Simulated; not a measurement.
## Simulated STM of 1T-SbSCl, 3 layers, AB

Wanted: filled- and empty-state images of 1T-SbSCl, 3 layers, AB.

Calculated with an electronic-structure code; plane-wave DFT, PBE-D4, built-in PAW, in the first sound run; inputs show where later runs differ.

### Step 1. Starting point

The cell holds 9 atoms: 3 Cl, 3 Sb and 3 S. Its edges and angles: a = 3.980 Å, b = 3.980 Å, c = 59.433 Å, α = 90.0°, β = 90.0°, γ = 120.0°. Vacuum lies along c.

### Step 2. Relaxation

The starting cell is a guess, so the in-plane lattice and the atoms are relaxed first, with the slab cut off from its images along the normal.

Input file input.yaml:

```yaml
crystal:
  lattice:
    - [3.97975, 0.0, 0.0]
    - [-1.989875, 3.4465646007, 0.0]
    - [0.0, 0.0, 59.4328721216]
  atoms:
    - { symbol: Cl, position: [0.6666666667, 0.3333333333, 0.380260943] }
    - { symbol: Sb, position: [0.0, 0.0, 0.4036416839] }
    - { symbol: S, position: [0.3333333333, 0.6666666667, 0.4258747133] }
    - { symbol: Cl, position: [0.0, 0.0, 0.4771931149] }
    - { symbol: Sb, position: [0.3333333333, 0.6666666667, 0.5005738557] }
    - { symbol: S, position: [0.6666666667, 0.3333333333, 0.5228068851] }
    - { symbol: Cl, position: [0.6666666667, 0.3333333333, 0.5741252867] }
    - { symbol: Sb, position: [0.0, 0.0, 0.5975060276] }
    - { symbol: S, position: [0.3333333333, 0.6666666667, 0.619739057] }
  periodic: [true, true, false]
kpoints:
  mp_grid: { grid: [8, 8, 1] }
hamiltonian:
  xc: pbe
  dispersion: d4
scf:
  occupations: { method: fermi_dirac, width: 0.05 }
  convergence: { dr2_threshold: 1.0e-09 }
relax:
  f_tol: 0.015
  max_steps: 90
  cell: {}
output:
  write_potential: true
  write_density: true
  volumetric_format: npy
```

Started as:

```bash
$ dft run input.yaml --threads 2 --pin off --max-ram 3072MiB --backend cpu --events-out ev --progress --plain --runs-dir out
```

The runs that follow: images and spectra; the same run with other settings; A changed input. Settings of the main run: cutoff 420 eV, 18×18×1 k-mesh, smearing width 0.05 eV, surface 1T-SbSCl, 3 layers, AB, biases (-0.8, -2, -3, 0.8, 2, 3) V, heights (2.5, 4) Å.

What does the calculation give for the filled states, sample bias -0.8 V, setpoint the mean density at 4 Å?

The bright spots lie over S in the filled states and over Sb or, by bias and height, over S in the empty states, with corrugations from 0.085 to 1.0 Å. Between 3 and 5 Å the density falls as exp(−2κz) with κ from 1.04 to 1.37 Å⁻¹, so the current drops by a factor of 7.9 to 16 per ångström. Biases count from the Fermi level of the run, which lies in the gap, so windows that don't reach a band edge give no image.

* filled states, sample bias -0.8 V, setpoint the mean density at 2.5 Å: corrugation 0.30 Å, highest over S
* filled states, sample bias -0.8 V, setpoint the mean density at 4 Å: corrugation 0.085 Å, highest over S
* filled states, sample bias -2 V, setpoint the mean density at 2.5 Å: corrugation 0.62 Å, highest over S
* filled states, sample bias -2 V, setpoint the mean density at 4 Å: corrugation 0.24 Å, highest over S
* filled states, sample bias -3 V, setpoint the mean density at 2.5 Å: corrugation 0.60 Å, highest over S
* filled states, sample bias -3 V, setpoint the mean density at 4 Å: corrugation 0.24 Å, highest over S
* empty states, sample bias +0.8 V, setpoint the mean density at 2.5 Å: corrugation 1.0 Å, highest over Sb
* empty states, sample bias +0.8 V, setpoint the mean density at 4 Å: corrugation 0.16 Å, highest over Sb
* empty states, sample bias +2 V, setpoint the mean density at 2.5 Å: corrugation 0.36 Å, highest over S
* empty states, sample bias +2 V, setpoint the mean density at 4 Å: corrugation 0.13 Å, highest over S
* empty states, sample bias +3 V, setpoint the mean density at 2.5 Å: corrugation 0.41 Å, highest over S
* empty states, sample bias +3 V, setpoint the mean density at 4 Å: corrugation 0.13 Å, highest over S

The Tersoff-Hamann model takes an s-wave tip and leaves out forces between tip and sample. Images nearer than 3 Å are at the edge of what it can describe. Spin-orbit coupling is left out, which matters for the bands of elements this heavy.

Wall times in the study that this comes from, which may hold more runs than are used here (PBE-D4, SbSCl, 9 atoms, cutoff 420 eV), all on 2 threads of AMD EPYC 7R43 (Zen 3), shared host:

| run | k-mesh | wall time |
| --- | --- | --- |
| cell relaxation | 8×8×1 | 4.4 min |
| SCF and DOS | 18×18×1 | 86 s |
| SCF (altered settings) | 5×5×1 | 10 s |
| SCF (ended with an error) | 18×18×1 | 0.76 s |

[Logs are printed without paths, hosts, clocks, repeated set-up lines and the standing remarks that a program may print on its own settings, such as how far it seeks lower states.]

[Hosts, paths, dates, database ids (printed as entryN), source tags and the programs' standing remarks are cut or masked in the printed files.]
